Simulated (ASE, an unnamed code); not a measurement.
# Forces and charges in random rutile alloy of IrO2 and SiO2 (96 atoms)

Aim: energy, forces, charges and density of states of random rutile alloy of IrO2 and SiO2 (96 atoms) at a fixed geometry.

Program: the unnamed code. Level of theory: Kohn-Sham DFT, PBE, PAW (set soft_2), plane waves. Results are calculated unless marked as measured.

### 1. The starting structure

The cell holds 96 atoms: 16 Si, 64 O and 16 Ir. Cell: a = 8.677 Å, b = 8.677 Å, c = 11.638 Å, α = 90.0°, β = 90.0°, γ = 90.0°. It derives from IrO2 (rutile) and SiO2, repeated 2×2×4. Rutile IrO2, 2 x 2 x 4 conventional cells, 16 of 32 Ir sites given to Si at random (x = 0.500), lattice by Vegard's rule (cell 4.338, 4.338, 2.909, 90, 90, 90); every coordinate displaced by a Gaussian of 0.07 Å.

Before any run, some limits are plain. The host structure and its lattice constant were typed by rule, without a check against the phase diagram. The main run has no spin polarisation, so moments on Ir can't form in it, and no Hubbard term. The levels lack spin–orbit coupling, which is large for the heavy elements here.

### 2. Plane-wave single point

The electrons are solved once, with the atoms held.

Contents of input.yaml:

```yaml
crystal:
  lattice:
    - [8.677, 0.0, 0.0]
    - [0.0, 8.677, 0.0]
    - [0.0, 0.0, 11.638]
  atoms:
    - { symbol: Si, position: [0.01703, 0.01709, 0.0029] }
    - { symbol: Si, position: [0.24927, 0.24694, 0.12538] }
    - { symbol: O, position: [0.1461, 0.1445, 0.98858] }
    - { symbol: O, position: [0.33617, 0.35729, 0.00601] }
    - { symbol: O, position: [0.10523, 0.40739, 0.13225] }
    - { symbol: O, position: [0.40602, 0.09794, 0.1297] }
    - { symbol: Ir, position: [0.00011, 0.00457, 0.25321] }
    - { symbol: Ir, position: [0.25419, 0.2426, 0.36587] }
    - { symbol: O, position: [0.15076, 0.15143, 0.25637] }
    - { symbol: O, position: [0.33459, 0.3354, 0.24583] }
    - { symbol: O, position: [0.08295, 0.39362, 0.37003] }
    - { symbol: O, position: [0.40763, 0.08793, 0.38128] }
    - { symbol: Ir, position: [0.98764, 0.99494, 0.50401] }
    - { symbol: Ir, position: [0.25508, 0.23637, 0.63019] }
    - { symbol: O, position: [0.14031, 0.13965, 0.51126] }
    - { symbol: O, position: [0.34553, 0.3634, 0.51156] }
    - { symbol: O, position: [0.08661, 0.41404, 0.62254] }
    - { symbol: O, position: [0.40047, 0.09558, 0.61864] }
    - { symbol: Si, position: [0.01121, 0.00885, 0.75087] }
    - { symbol: Ir, position: [0.2578, 0.2304, 0.87313] }
    - { symbol: O, position: [0.15098, 0.15143, 0.74901] }
    - { symbol: O, position: [0.33739, 0.34666, 0.75512] }
    - { symbol: O, position: [0.10341, 0.38802, 0.86637] }
    - { symbol: O, position: [0.40672, 0.08413, 0.88183] }
    - { symbol: Si, position: [0.99547, 0.49074, 0.00095] }
    - { symbol: Si, position: [0.26289, 0.73475, 0.11733] }
    - { symbol: O, position: [0.15817, 0.66147, 0.00355] }
    - { symbol: O, position: [0.35141, 0.84604, 0.00407] }
    - { symbol: O, position: [0.08516, 0.91308, 0.11858] }
    - { symbol: O, position: [0.41048, 0.60265, 0.12144] }
    - { symbol: Si, position: [0.01088, 0.50009, 0.25267] }
    - { symbol: Si, position: [0.24992, 0.74934, 0.38639] }
    - { symbol: O, position: [0.14197, 0.64864, 0.24767] }
    - { symbol: O, position: [0.35188, 0.84695, 0.25207] }
    - { symbol: O, position: [0.09954, 0.89678, 0.36881] }
    - { symbol: O, position: [0.39453, 0.58505, 0.37738] }
    - { symbol: Ir, position: [0.98914, 0.49233, 0.4981] }
    - { symbol: Ir, position: [0.25577, 0.75285, 0.62338] }
    - { symbol: O, position: [0.1529, 0.63626, 0.50437] }
    - { symbol: O, position: [0.35011, 0.85802, 0.48683] }
    - { symbol: O, position: [0.107, 0.90702, 0.62822] }
    - { symbol: O, position: [0.41929, 0.59438, 0.62961] }
    - { symbol: Ir, position: [0.00872, 0.508, 0.74881] }
    - { symbol: Si, position: [0.24835, 0.75501, 0.8675] }
    - { symbol: O, position: [0.14826, 0.65869, 0.74284] }
    - { symbol: O, position: [0.33539, 0.84732, 0.75455] }
    - { symbol: O, position: [0.09863, 0.89122, 0.85999] }
    - { symbol: O, position: [0.41024, 0.59756, 0.88688] }
    - { symbol: Si, position: [0.49783, 0.99854, 0.99928] }
    - { symbol: Ir, position: [0.75189, 0.25725, 0.13067] }
    - { symbol: O, position: [0.65413, 0.14267, 0.00165] }
    - { symbol: O, position: [0.84441, 0.35036, 0.99036] }
    - { symbol: O, position: [0.58887, 0.40507, 0.12084] }
    - { symbol: O, position: [0.90419, 0.092, 0.12547] }
    - { symbol: Si, position: [0.50654, 0.99526, 0.24568] }
    - { symbol: Ir, position: [0.75207, 0.25814, 0.37351] }
    - { symbol: O, position: [0.66659, 0.14297, 0.24738] }
    - { symbol: O, position: [0.84886, 0.33169, 0.24781] }
    - { symbol: O, position: [0.58901, 0.3993, 0.37731] }
    - { symbol: O, position: [0.90049, 0.09094, 0.38338] }
    - { symbol: Ir, position: [0.49745, 0.01994, 0.49448] }
    - { symbol: Ir, position: [0.75059, 0.25323, 0.63472] }
    - { symbol: O, position: [0.64218, 0.14982, 0.49539] }
    - { symbol: O, position: [0.8526, 0.3599, 0.49867] }
    - { symbol: O, position: [0.61187, 0.41178, 0.6305] }
    - { symbol: O, position: [0.88937, 0.09401, 0.62181] }
    - { symbol: Si, position: [0.50782, 0.98678, 0.75125] }
    - { symbol: Si, position: [0.74006, 0.25408, 0.86827] }
    - { symbol: O, position: [0.65669, 0.14595, 0.74405] }
    - { symbol: O, position: [0.84882, 0.34761, 0.74866] }
    - { symbol: O, position: [0.60979, 0.40311, 0.87712] }
    - { symbol: O, position: [0.90692, 0.0886, 0.86843] }
    - { symbol: Ir, position: [0.49425, 0.50612, 0.00584] }
    - { symbol: Si, position: [0.75773, 0.75807, 0.12755] }
    - { symbol: O, position: [0.66235, 0.66236, 0.99994] }
    - { symbol: O, position: [0.85487, 0.85148, 0.99667] }
    - { symbol: O, position: [0.5902, 0.90584, 0.12359] }
    - { symbol: O, position: [0.90077, 0.59075, 0.12681] }
    [... 12 atom lines left out ...]
    - { symbol: Si, position: [0.48883, 0.50265, 0.747] }
    - { symbol: Ir, position: [0.74807, 0.75301, 0.87714] }
    - { symbol: O, position: [0.64941, 0.64503, 0.76015] }
    - { symbol: O, position: [0.84334, 0.84626, 0.74711] }
    - { symbol: O, position: [0.61056, 0.91294, 0.88572] }
    - { symbol: O, position: [0.91492, 0.59931, 0.88166] }
kpoints:
  mp_grid: { grid: [2, 2, 1] }
hamiltonian:
  xc: pbe
scf:
  occupations: { method: gaussian, width: 0.05 }
output:
  forces: true
  stress: true
  populations: true
  dos:
    method: { smearing: { sigma: 0.1 } }
    de: 0.1
    projected: { site_lists: { Ir: [Ir], O: [O], Si: [Si] } }
  eigenvalues: true
  write_density: true
  write_potential: true
  volumetric_format: npy
```

Started as:

```console
> dft run input.yaml --threads 8 --pin off --max-ram 15872MiB --backend cpu --events-out ev --progress --plain --runs-dir out
```

Numbers of over 12 decimals in the logs are rounded to 6 here.

The program printed:

```text
Engine: dft, aarch64-unknown-linux-gnu
Pseudopotentials: kind: paw
Pseudopotential: Si, paw, valence charge 4, recommended cutoff 420 eV (normal), Si.paw
Pseudopotential: O, paw, valence charge 6, recommended cutoff 420 eV (normal), O.paw
Pseudopotential: Ir, paw, valence charge 17, recommended cutoff 420 eV (normal), Ir.paw
[... 5 lines on functional and potentials left out ...]
Crystal: 96 atoms, lattice volume = 876.229 Å³
Basis set: ecut = 420 eV, 17215 PW (Γ), exchange–correlation on 120×120×160 points (8 copies of the dense FFT grid, shifted against one another)
Bands: 456, of which v1, the nominal top of the filled ones, is band 360 counted from 1 (359 counted from 0)
Symmetry: 1 space group operations
Space group: P1 (ITA 1), of the structure as read, at distance tolerance 9.6e-5 Å
k-points: 4
[... 7 lines on functional and potentials left out ...]
Initial density: superposition of atomic densities (neutral atoms: chi_scale 0, normalization atom), corrected by the library's trained network
Initial wavefunctions: pseudopotential atomic-orbital guess
Functional: x = pbe(κ = 0.804, μ = 0.219515), c = pbe(β = 0.066725)
SCF iter   1: F=—  HF=-237411.523605 eV  |F-HF|=—  |Δ(HF+E_count)|=         —  Δρ=1.36e-2  dr2=3.94e0  ethr=1.77e-3  ⟨swp⟩=6.0  Hψ=7374  notcnv=0  defer=28
preconditioner: auto → Kerker (q_TF=auto, 2.640 Å⁻¹)  [metal: Δε(μ)=0.025 eV  Ē_g=14.479 eV  σ=0.050 eV  W_gap=0.27  n_scr=268 (ndim 8)  ℏωp=30.5 eV  f_vac=0.001  D(μ)=37.94/eV (n_scr^D=318)]
SCF iter   2: F=—  HF=-237411.335129 eV  |F-HF|=—  |Δ(HF+E_count)|=   1.88e-1  Δρ=5.94e-3  dr2=1.12e0  ethr=5.48e-4  ⟨swp⟩=1.2  Hψ=2101  notcnv=0  defer=192
SCF iter   3: F=—  HF=-237411.257311 eV  |F-HF|=—  |Δ(HF+E_count)|=   7.78e-2  Δρ=1.98e-3  dr2=2.46e-1  ethr=1.56e-4  ⟨swp⟩=1.0  Hψ=1472  notcnv=0  defer=300
SCF iter   4: F=—  HF=-237411.237449 eV  |F-HF|=—  |Δ(HF+E_count)|=   1.99e-2  Δρ=1.00e-3  dr2=6.65e-2  ethr=3.41e-5  ⟨swp⟩=1.0  Hψ=1472  notcnv=0  defer=300
SCF iter   5: F=—  HF=-237411.230987 eV  |F-HF|=—  |Δ(HF+E_count)|=   6.46e-3  Δρ=7.51e-4  dr2=1.81e-2  ethr=9.24e-6  ⟨swp⟩=1.0  Hψ=1472  notcnv=0  defer=300
SCF iter   6: F=—  HF=-237411.229283 eV  |F-HF|=—  |Δ(HF+E_count)|=   1.70e-3  Δρ=4.34e-4  dr2=5.87e-3  ethr=2.52e-6  ⟨swp⟩=1.0  Hψ=1472  notcnv=0  defer=300
SCF iter   7: F=—  HF=-237411.228661 eV  |F-HF|=—  |Δ(HF+E_count)|=   6.22e-4  Δρ=2.16e-4  dr2=1.13e-3  ethr=8.15e-7  ⟨swp⟩=3.0  Hψ=2388  notcnv=0  defer=300
SCF iter   8: F=—  HF=-237411.228607 eV  |F-HF|=—  |Δ(HF+E_count)|=   5.42e-5  Δρ=8.37e-5  dr2=2.42e-4  ethr=1.58e-7  ⟨swp⟩=2.2  Hψ=2244  notcnv=0  defer=300
SCF iter   9: F=—  HF=-237411.228586 eV  |F-HF|=—  |Δ(HF+E_count)|=   2.15e-5  Δρ=4.66e-5  dr2=6.18e-5  ethr=3.36e-8  ⟨swp⟩=2.5  Hψ=2356  notcnv=0  defer=300
SCF iter  10: F=—  HF=-237411.227524 eV  |F-HF|=—  |Δ(HF+E_count)|=   1.06e-3  Δρ=2.28e-5  dr2=1.10e-5  ethr=8.58e-9  ⟨swp⟩=2.2  Hψ=2205  notcnv=0  defer=300
SCF iter  11: F=—  HF=-237411.227522 eV  |F-HF|=—  |Δ(HF+E_count)|=   1.44e-6  Δρ=1.11e-5  dr2=2.95e-6  ethr=1.53e-9  ⟨swp⟩=2.0  Hψ=1996  notcnv=0  defer=300
SCF iter  12: F=—  HF=-237411.227522 eV  |F-HF|=—  |Δ(HF+E_count)|=   2.61e-7  Δρ=5.14e-6  dr2=6.11e-7  ethr=4.10e-10  ⟨swp⟩=2.8  Hψ=2526  notcnv=0  defer=300
SCF iter  13: F=—  HF=-237411.227522 eV  |F-HF|=—  |Δ(HF+E_count)|=   6.88e-8  Δρ=2.69e-6  dr2=2.42e-7  ethr=8.48e-11  ⟨swp⟩=2.5  Hψ=2489  notcnv=0  defer=300
SCF iter  14: F=-237411.227522 eV  HF=-237411.227522 eV  |F-HF|=3.18e-8  |Δ(HF+E_count)|=   1.69e-8  Δρ=1.48e-6  dr2=4.15e-8  ethr=1.39e-11  ⟨swp⟩=15.5  Hψ=13341  notcnv=0
SCF 1 converged in 14 iterations: F = -237411.227522 eV  dr2 = 4.15e-8
  greatest PAW one-centre occupation: 1.000 electrons in one spin orbital (limit 2), on the Ir atom at site 60 (counted from 0), in its partial waves of l = 1
SCF converged after 14 iterations
Free energy (F): -237411.227522 eV
Harris-Foulkes:  -237411.227522 eV  (|F-HF|=3.18e-8)
Internal energy: -237411.174645 eV  (E = F + TS)
E sigma→0 (E₀):  -237411.201084 eV
Entropy (-TS):   -0.052877 eV (-0.551 meV/atom)
Fermi energy:    14.077842 eV
--- Per-component energies (eV) ---
  E_band       = -3090.568617
  E_kinetic    = 22180.598650
  E_local      = -57802.449932  (includes V_loc(G=0)·N_el)
  E_nonlocal   = 4637.704691
  E_hartree    = 22810.258396
  E_xc         = -9928.882370
  E_vxc        = -11633.770848  (∫ρ·V_xc dr)
  E_paw        = -165946.954212  (= ΣΔE_a)
  E_vpaw       = -6093.334931  (= ΣTr[D̂ρ^β])
  E_aug_tail   = 0.161322  (compensation charges beyond the density's cutoff)
  E_ewald      = -53361.611190
  E_smearing   = -0.052877  (= −TS)
  E_closure    = 0.000000  (closes the sum)
  Σ components = -237411.227522   (vs F -237411.227522, Δ=0.00e0)
--- Forces (eV/Å), atoms counted from 1 ---
  atom   1  Si    -4.78711969    -4.23598706    -0.90166760
  atom   2  Si     0.38261015     0.64465863    -0.70709117
  atom   3  O      0.27696993     0.10634655     6.22942130
  atom   4  O     -1.68948295    -3.35819606     1.61058737
  atom   5  O     -1.11656844    -1.05158631    -1.43205887
  atom   6  O     -0.81240666     0.42005278    -0.88059093
  atom   7  Ir    -1.35895318    -2.27120685    -1.72966747
  atom   8  Ir    -1.96719564     0.59343543    14.18071546
  atom   9  O     -0.44783023    -0.54592732    -7.43444861
  atom  10  O      2.62977923     2.62720136    -5.97015691
  atom  11  O      0.90542866    -0.27143279    -2.89752402
  atom  12  O     -5.45380734     5.32584290   -13.03772057
  atom  13  Ir     3.47028527    -3.18692641     0.37663310
  atom  14  Ir    -4.00656533     6.94256212    -4.66499100
[...]
atom  95  O     -4.18145679     2.35732286    -2.09255983
  atom  96  O      0.02750726    -0.42844784     1.92832751
  max |Σ_I F_I| component: 5.28e-5 eV/Å
--- Stress (GPa, compression-positive) ---
       28.713811       2.240860       0.788694
        2.240860      28.797003      -1.967324
        0.788694      -1.967324      41.944470
  P = ⅓ Tr σ = 33.1518 GPa (331.518 kbar)
--- Band table (eV) ---
  k-point 0: bands = ["-80.3566", "-80.0867", "-79.7886", "-79.7408", [... 440 levels ...], "22.9323", "23.0235", "23.0551", "23.1117", "23.2251", "23.2692", "23.2764", "23.3064", "23.3795", "23.5058", "23.5399", "23.6799"]
[...]
--- Löwdin populations: 96 sites ---
  site symbol       q [e]
     0     Si      2.4324
     1     Si      2.5374
     2      O      6.6819
[...]
95      O      6.6689
  spilling = 0.007099 (of n_electrons = 720.000000)
```

The job ended after 41 s (8 threads of Arm Neoverse V2, shared host; peak memory 6.7 GiB; 5.2 min of CPU time).

Read from the output:

```yaml
free_energy: -237411.2275 eV
free_energy_per_atom: -2473.0336 eV/atom
scf_cycles: 14
pressure: 33.15 GPa
r_m_s_force_component: 3.447 eV/Å
longest_force: 15.15 eV/Å
fermi_energy: 14.08 eV
levels_partly_filled_by_over_2_per_cent: 11
spilling_of_the_projection: 0.007099
```

Neighbours are counted within 2.48 Å (O-Ir), 2.16 Å (O-Si).

Length of the force by element and coordination:

| element | coordination | atoms | mean length of the force (eV/Å) | spread | least | most |
| --- | --- | --- | --- | --- | --- | --- |
| Ir | all | 16 | 8.18 | 3.76 | 3.16 | 15.1 |
| O | all | 64 | 4.84 | 2.73 | 0.607 | 15.1 |
| O | 2 | 1 | 4.22 | 0 | 4.22 | 4.22 |
| O | 3 | 63 | 4.85 | 2.75 | 0.607 | 15.1 |
| Si | all | 16 | 2.59 | 1.6 | 0.906 | 6.46 |
| Si | 5 | 1 | 2.81 | 0 | 2.81 | 2.81 |
| Si | 6 | 15 | 2.58 | 1.65 | 0.906 | 6.46 |

Löwdin charges by element and coordination (they lack the spilled electrons, 0.053 e an atom on average):

```csv
element,coordination,atoms,mean charge (e),spread,least,most
Ir,all,16,1.48,0.0889,1.34,1.66
O,all,64,-0.666,0.0492,-0.740,-0.547
O,2,1,-0.702,0,-0.702,-0.702
O,3,63,-0.665,0.0494,-0.740,-0.547
Si,all,16,1.51,0.0391,1.44,1.57
Si,5,1,1.55,0,1.55,1.55
Si,6,15,1.51,0.039,1.44,1.57
```

Density of states as counts of states in windows of 1 eV (from the Fermi level), total and the larger projections:

```
from (eV)  to (eV)  total   O p  Ir d
      -14      -13    0.0   0.0   0.0
      -13      -12    0.3   0.2   0.0
      -12      -11   15.5   9.2   2.8
      -11      -10   28.6  17.5   6.1
      -10       -9   41.7  26.3  10.1
       -9       -8   42.4  28.6   8.1
       -8       -7   47.6  33.9   8.1
       -7       -6   47.9  36.6   6.4
       -6       -5   51.7  42.3   5.3
       -5       -4   54.6  47.2   4.5
       -4       -3   40.9  36.2   3.2
       -3       -2   27.0  15.7  10.0
       -2       -1   38.7  11.0  25.7
       -1        0   27.7  10.7  15.8
        0        1   15.4   6.4   8.4
        1        2    0.7   0.1   0.2
        2        3   19.7   4.1   8.8
        3        4   26.0   7.2  10.0
        4        5   27.6   8.9   8.8
```

Between -26 and -14 eV lie 128 more states.

The stored curve holds about 593 of the 720 electrons; the rest, give or take the few that broadening carries across the Fermi level, lie in deeper levels below its range.

The levels nearest the highest filled one (over half full), pooled over k-points and spins:

```
level less the highest filled one (eV)  occupation
                               -0.0759        1.98
                               -0.0365        1.77
                               -0.0347        1.75
                               -0.0165        1.48
                               -0.0117        1.39
                                     0        1.14
                                0.0071       0.979
                                0.0277       0.542
                                0.0329       0.448
                                0.0394       0.347
                                0.0594       0.132
                                0.0763       0.047
```

Valence density in the ab plane at fractional z = 0.001, with atoms of Si and O and Ir within 0.2 Å of it. It is the smooth field of the valence electrons, not physical close to the nuclei.

Values in e/Å³, 13 rows by 16 columns, each cell a mean:
```
0.2 0.2 0.1 0.1 0.2 0.7 0.7 0.4 0.2 0.2 0.1 0.1 0.2 0.8 0.8 0.4
0.2 0.1 0.1 0.1 1.2 5.0 3.5 0.6 0.2 0.1 0.1 0.1 1.1 5.0 4.0 0.6
0.1 0.1 0.2 0.2 0.9 3.4 2.5 0.4 0.1 0.1 0.2 0.3 0.7 2.8 2.3 0.3
0.1 0.9 3.0 1.8 0.4 0.3 0.2 0.1 0.1 0.8 3.0 2.0 0.4 0.3 0.2 0.1
0.2 1.6 5.6 3.4 0.4 0.1 0.2 0.4 0.5 1.5 5.4 3.7 0.4 0.1 0.1 0.1
0.3 0.5 0.9 0.5 0.1 0.2 1.1 4.7 4.8 1.4 0.9 0.5 0.1 0.1 0.2 0.3
0.1 0.2 0.1 0.1 0.1 0.3 1.7 7.0 7.9 2.6 0.3 0.1 0.1 0.2 0.3 0.2
0.2 0.2 0.1 0.1 1.2 3.3 1.9 1.8 2.2 0.7 0.1 0.1 0.8 2.6 1.7 0.5
0.1 0.1 0.1 0.2 2.0 5.5 2.6 0.3 0.1 0.1 0.1 0.2 1.6 5.4 3.2 0.4
0.1 0.2 0.4 0.3 0.5 0.8 0.4 0.1 0.1 0.2 0.4 0.4 0.4 1.0 0.6 0.1
0.2 1.8 4.4 1.8 0.3 0.1 0.1 0.1 0.2 1.4 4.5 2.3 0.3 0.1 0.1 0.1
0.4 2.0 4.3 1.7 0.2 0.1 0.1 0.2 0.4 1.6 4.5 2.4 0.3 0.1 0.1 0.2
0.1 0.5 0.5 0.2 0.1 0.1 0.2 0.2 0.2 0.5 0.5 0.3 0.1 0.1 0.2 0.2
```
Columns run along a (8.7 Å), rows up along b (8.7 Å). Atoms in or near the plane, at fractional coordinates: Si at (0.02, 0.02), O at (0.15, 0.14), O at (0.34, 0.36), Si at (0.00, 0.49), O at (0.16, 0.66), O at (0.35, 0.85), Si at (0.50, 0.00), O at (0.65, 0.14), O at (0.84, 0.35), Ir at (0.49, 0.51), O at (0.66, 0.66), O at (0.85, 0.85).

Electrostatic potential energy in the ab plane at fractional z = 0.001, with atoms of Si and O and Ir within 0.2 Å of it. With pseudopotentials it is smooth inside the atoms' cores, unlike the true potential.

Ten even steps from '_' (-47 eV) to '@' (18 eV), each cell a mean:
```
..::++%%@@@@@@@@@@%%==____::**%%@@@@@@@@@@@@##--
++**%%@@@@@@@@%%####**==--++%%@@@@@@@@%%####%%##
%%%%@@@@@@@@@@++::--##%%##%%@@@@@@@@@@++::--##@@
@@@@@@@@@@@@%%--__::**@@@@@@@@@@@@@@%%==..::**@@
@@@@@@@@@@@@%%++--==%%@@@@@@@@@@@@@@%%**--==%%@@
@@@@@@@@@@@@@@%%%%%%@@@@@@@@@@@@%%%%%%%%%%@@@@@@
@@@@%%++==##@@@@@@@@@@@@@@@@%%++==**%%@@@@@@@@@@
@@@@**::..==@@@@@@@@@@@@@@@@**::..==%%@@@@@@@@@@
@@@@**::::++@@@@@@@@%%%%%%%%**::::++@@@@@@@@@@@@
##%%%%****%%@@@@@@%%**==--++##****%%@@@@@@@@%%##
::==##@@@@@@@@@@@@##::____..**%%@@@@@@@@@@%%**::
__..**%%@@@@@@@@@@**..______++%%@@@@@@@@@@##--__
__::**%%@@@@@@@@@@**::____..**%%@@@@@@@@@@##--__
::++##@@@@@@@@##++**++--::++%%@@@@@@@@%%**##**--
##%%%%@@@@@@##--..==######%%@@@@@@@@%%==::--####
@@@@@@@@@@@@##::..--%%@@@@@@@@@@@@@@%%--..--##@@
@@@@@@@@@@@@%%++==**@@@@@@@@@@@@@@@@%%++--++@@@@
@@@@@@@@@@@@%%%%%%@@@@@@@@@@@@@@@@@@@@%%%%@@@@@@
@@@@%%**##%%%%@@@@@@@@@@@@@@@@####%%@@@@@@@@@@@@
@@%%++::--**@@@@@@@@@@@@@@@@**::::**@@@@@@@@@@@@
%%##==..::**@@@@@@@@@@%%%%%%++....++@@@@@@@@@@%%
======--++%%@@@@@@%%%%****##**====##@@@@@@@@%%++
__..==##%%@@@@@@@@%%++::..==##%%%%@@@@@@@@%%**::
____==%%@@@@@@@@@@##--____..**%%@@@@@@@@@@%%++__
```
Columns run along a (8.7 Å; values clipped at the 3rd and 97th percentile), rows up along b (8.7 Å). Atoms in or near the plane, at fractional coordinates: Si at (0.02, 0.02), O at (0.15, 0.14), O at (0.34, 0.36), Si at (0.00, 0.49), O at (0.16, 0.66), O at (0.35, 0.85), Si at (0.50, 0.00), O at (0.65, 0.14), O at (0.84, 0.35), Ir at (0.49, 0.51), O at (0.66, 0.66), O at (0.85, 0.85).

Mean Löwdin charges: Ir +1.48, O -0.67, Si +1.51 e (they miss 0.71 % of the electrons, so they add up to more than the cell's charge). Within 0.4 eV of the Fermi level the largest share is Ir d (55 % of the projected weight).

(Part 1 of 2 ends here.)

[Logs are printed without paths, hosts, clocks, repeated set-up lines and the standing remarks that a program may print on its own settings, such as how far it seeks lower states.]

[Hosts, paths, dates, database ids (printed as entryN), source tags and the programs' standing remarks are cut or masked in the printed files.]
